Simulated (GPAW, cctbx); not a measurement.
## Fe3RhN: deformation density and structure factors from DFT

Question: by how much does bonding change the X-ray structure factors of Fe3RhN, how firmly does DFT give the change, and what does a routine refinement make of it?

The structure was built from the perovskite structure type, with a starting volume within about 10 % of a database entry's, and then relaxed; it need not be the stable form. All numbers below are calculated.

## 1. Relax the structure

The density hangs on the geometry, so cell and atoms are relaxed first, with the symmetry held. The cutoff is set higher than for the density because stress converges slowly with plane waves.

Settings: GPAW 26.7.0, PBE, 900 eV, 5×5×5 k-points, Fermi–Dirac width 0.1 eV, spin-polarised, BFGS to 0.03 eV/Å.

```text
cell
1.0
     3.701170018    0.000000000    0.000000000
     0.000000000    3.701170018    0.000000000
     0.000000000    0.000000000    3.701170018
Rh N Fe
1 1 3
Direct
0.000000000 0.000000000 0.000000000
0.500000000 0.500000000 0.500000000
0.000000000 0.500000000 0.500000000
0.500000000 0.000000000 0.500000000
0.500000000 0.500000000 0.000000000
```

```console
$ OMP_NUM_THREADS=1 mpirun -n 4 gpaw python run.py > gpaw.log
```

```text
BFGS:    0      -42.718582        1.842133
BFGS:    1      -42.855417        1.587572
BFGS:    2      -43.258231        0.193329
BFGS:    3      -43.265709        0.013066
cell  3.8500 3.8500 3.8500  90.00 90.00 90.00
volume 57.066 A^3, largest force 0.000 eV/A, largest stress 0.18 GPa
```

The cell moved far, while the k-mesh and basis were chosen for the start, so the final shape may be somewhat biased.

After 3 steps the volume has changed by +12.6 % and the energy by -0.547 eV; the largest stress left is 0.18 GPa. It took 78 s on 4 cores of Arm Neoverse V1 (shared host), peak memory 1 GiB.

Relaxed structure: Pm-3m (no. 221), a = 3.8500 Å, b = 3.8500 Å, c = 3.8500 Å, α = 90.00°, β = 90.00°, γ = 90.00°.

| atom | mult. | x | y | z |
| --- | --- | --- | --- | --- |
| Rh1 | 1 | 0 | 0 | 0 |
| Fe1 | 3 | 0 | 1/2 | 1/2 |
| N1 | 1 | 1/2 | 1/2 | 1/2 |

## 2. The all-electron density

X-rays see the whole electron density, so the PAW density is rebuilt with its core regions. Subtracting spherical free atoms from the same code cancels the cores and leaves the deformation density Δρ, the part due to bonding.

Settings: PBE, 550 eV, 6×6×6 k-points, Fermi–Dirac width 0.1 eV, spin-polarised; primitive cell of 5 atoms.

```console
$ OMP_NUM_THREADS=1 mpirun -n 4 gpaw python run.py > gpaw.log
```

```text
|iter:   1|       0s |  -45.274400 | +0.34 |       |  +9.0118|
|iter:   2|       2s |  -43.212190 | -1.36 | -0.74 |  +8.8907|
|iter:   3|       3s |  -42.816843 | -2.37 | -1.07 |  +8.8472|
...
|iter:  12|      15s |  -42.743663c| -6.99 | -3.62 |  +8.6140|
|iter:  13|      17s |  -42.743650c| -7.07 | -3.70 |  +8.6179|
|iter:  14|      18s |  -42.743655c| -7.59c| -4.32c|  +8.6176|
```

```text
grid (42, 42, 42)  electrons 130.000  moved by bonding 0.778 e
deformation density beyond 0.5 A of the nuclei: max 0.133, min -0.307 e/A^3
atom        x       y       z   Voronoi charge  moment
Rh1    0.0000  0.0000  0.0000      0.109       0.90
Fe2    0.0000  0.5000  0.5000      0.058       2.55
Fe3    0.5000  0.0000  0.5000      0.058       2.55
Fe4    0.5000  0.5000  0.0000      0.058       2.55
N 5    0.5000  0.5000  0.5000     -0.282       0.01
mean inner potential of superposed free atoms 26.776 V
total magnetic moment 8.618 muB
```

Deformation density in a plane through the shortest contact of the Fe atom at the origin, in 0.01 e/Å³ (clipped at ±99); x from -1.6 to 3.5 Å, y from 2.4 down to -2.4 Å:

```text
  1   1  -3  -8   .   . -11  -4   0   1   1   1   1  -1  -6 -10
  1   2   1  -3  -5  -6  -4  -1   2   1   0   0   2   2  -2  -5
 -1   1   2   2   1   1   1   2   1   0  -1  -1   0   1   2   1
 -1  -1   0   1   2   2   1   0   0  -1  -1  -1  -1   0   1   2
  5   2  -2  -2   0   1  -1  -2   0   4   6   5   3  -1  -2   0
  9   7  -1  -4  14   .   3  -4   6   8   .  10   7   3  -5  13
  .  11   1 -28   .   .   .  -8   9   .   .   .  13   6 -17   .
  9   7  -1  -4  14   .   3  -4   6   8   .  10   7   3  -5  13
  5   2  -2  -2   0   1  -1  -2   0   4   6   5   3  -1  -2   0
 -1  -1   0   1   2   2   1   0   0  -1  -1  -1  -1   0   1   2
 -1   1   2   2   1   1   1   2   1   0  -1  -1   0   1   2   1
  1   2   1  -3  -5  -6  -4  -1   2   1   0   0   2   2  -2  -5
  1   1  -3  -8   .   . -11  -4   0   1   1   1   1  -1  -6 -10
```

Atoms in or within 0.15 Å of the plane: Fe (0.0, 0.0), N (1.9, 0.0) Å. Dots mark points within about 0.45 Å of a nucleus; large values next to them are atomic features.

N gains most (-0.28 e) and Rh loses most (+0.11 e); N is the most electronegative element, but the order of the others doesn't follow electronegativity. Such charges fall far short of formal ones, since overlapping free atoms already put density on their neighbours. Along the shortest contact from the Fe atom at the map's origin, Fe–N at 1.92 Å, Δρ is +0.03 e/Å³ at the midpoint and highest, +0.13, 1.39 Å from Fe (points within 0.5 Å of a nucleus left out): little sits at the middle, as in a polar contact, whose build-up shifts to the more electronegative atom. At the midpoints of other shortest contacts it is +0.03 (Rh–Fe, 2.72 Å), -0.01 (Fe–Fe, 2.72 Å) and +0.01 (Rh–N, 3.33 Å) e/Å³. Point values carry grid noise of about 0.01 e/Å³. The cell's moment is 8.62 μB; the largest inside an atomic sphere is 2.55 μB. The run needed 14 iterations, 26 s.

## 3. From the density to structure factors

The Fourier components of Δρ, added to those of the free atoms, give the static X-ray structure factors; the Mott–Bethe relation turns them into the Fourier components V of the potential that fast electrons feel.

```text
static structure factors of the conventional cell: F in electrons, V (Mott-Bethe) in volts
   h  k  l      d  |F| table  |F| free   |F| DFT   change   |V| free  |V| DFT  change %
   0  1  0  3.8500    11.895    11.887    11.646   -0.241     0.134    0.421    214.3
   0  1  1  2.7224    21.244    21.225    21.246    0.020     2.842    2.830     -0.4
   1  1  1  2.2228    88.073    87.729    87.391   -0.338    11.219   11.353      1.2
   0  2  0  1.9250    90.547    90.200    90.164   -0.036    11.846   11.857      0.1
   0  2  1  1.7218    10.783    10.859    10.666   -0.193     0.272    0.318     16.9
   1  2  1  1.5718    16.666    16.741    16.772    0.031     1.837    1.831     -0.3
   0  2  2  1.3612    74.456    74.374    74.401    0.027     8.278    8.274     -0.0
   1  2  2  1.2833    10.177    10.234    10.240    0.006     0.234    0.233     -0.4
   0  3  0  1.2833    10.177    10.234    10.367    0.133     0.234    0.216     -7.5
   0  3  1  1.2175    14.737    14.807    14.754   -0.053     1.333    1.339      0.5
   1  3  1  1.1608    62.232    62.244    62.297    0.053     5.818    5.812     -0.1
   2  2  2  1.1114    64.582    64.637    64.687    0.050     6.485    6.480     -0.1
   0  3  2  1.0678     9.828     9.865     9.961    0.096     0.196    0.187     -4.5
   1  3  2  1.0290    13.734    13.789    13.772   -0.017     1.038    1.040      0.1
```

The largest X-ray change is -0.34 e on 111, 0.4 % of |F|. For electrons V goes as (Z − F)/g², so a change of F counts against Z − F, which is small at low angle and wherever the atoms' terms cancel: |V| of 010 moves by +214.3 % (0.13 to 0.42 V) against -2.0 % in |F|. The tabulated Hartree–Fock atoms differ from the free DFT atoms by up to 0.35 e, so the choice of reference atom matters too.

## 4. The functional ladder

The same geometry is run with other functionals, to see whether the bonding signal is larger than the spread between approximations. Free atoms are LDA for LDA and PBE otherwise. Any other changed setting is in the row's label.

| run | ΔF 111 (e) | ΔF 010 (e) | ΔF 021 (e) | q(N) (e) | moved (e) | time |
| --- | --- | --- | --- | --- | --- | --- |
| PBE | -0.338 | -0.241 | -0.193 | -0.282 | 0.778 | 26 s |
| LDA | -0.321 | -0.247 | -0.183 | -0.266 | 0.732 | 26 s |
| RPBE | -0.330 | -0.235 | -0.194 | -0.289 | 0.793 | 26 s |

At the base's settings ΔF(111) spans -0.338 to -0.321 e, a spread of 5 % of the PBE value; over the three listed reflections the spread is at most 6 %, so sign and size hold across the functionals. Times are from shared hosts.

## 5. What a spherical-atom refinement makes of it

Routine crystallography fits spherical atoms. To see the bias, intensities are simulated from tabulated atoms plus the DFT change ΔF, so that bonding alone can misfit (1934 reflections of the full sphere, merged to the counts below, to 0.5 Å, 1 % proportional noise plus counting noise, assumed isotropic U as listed, Δρ smeared by the mean U) and refined with cctbx over different ranges.

```csv
range,data,R1,GooF,U Rh1 (true 0.0056),U Fe1 (true 0.0069),U N1 (true 0.01),largest shift (Å),"Δρ max, min (e/Å³)"
all data,74,0.0030,1.39,0.0056,0.0069,0.0099,0.0000,"0.19, -0.28"
"low resolution, d > 0.84",22,0.0034,1.81,0.0055,0.0068,0.0103,0.0000,"0.15, -0.08"
"high order, d < 0.75",46,0.0028,1.23,0.0056,0.0069,0.0099,0.0000,"0.12, -0.19"
"occupancies free, d > 0.7",33,0.0026,1.40,0.0055,0.0070,0.0108,0.0000,"0.12, -0.15"
```

With all data GooF is 1.39, so the misfit of spherical atoms stands above the noise; the top residual peak lies 0.56 Å from N and 1.67 Å from Fe. No U is off by more than 3 s.u. at low resolution. Symmetry fixes every coordinate, so the shifts are zero by construction. With Rh1 held at 1 and the scale free, the other occupancies refine to Fe1 1.003(0.002) and N1 1.024(0.010), within three s.u. of full.

## 6. Answer

Bonding moves 0.78 e in the primitive cell of Fe3RhN and changes the structure factors of the conventional cell in the table above by at most 0.34 e (111, 0.4 %), and among reflections above 2 % of the strongest by up to 2.0 % (010). The shortest bond, Fe–N, has Δρ = +0.03 e/Å³ at its midpoint, low for a shared bond; with the charge transfer this is a polar contact. At the base's settings ΔF(111) spans -0.338 to -0.321 e, a spread of 5 % of the PBE value; over the three listed reflections the spread is at most 6 %, so sign and size hold across the functionals. With all data GooF is 1.39, so the misfit of spherical atoms stands above the noise. Limits: static density, frozen cores, no spin–orbit coupling; a ferromagnetic start is the only order tried, and the real ground state may be antiferromagnetic or insulating; no Hubbard U on Fe.

[Outputs are excerpts: Python notices, other lines and further rows are left out; steps that failed or that the build refused (PBEsol, TPSS) are not shown.]

[Logs are printed without paths, hosts, clocks, repeated set-up lines and the standing remarks that a program may print on its own settings, such as how far it seeks lower states.]
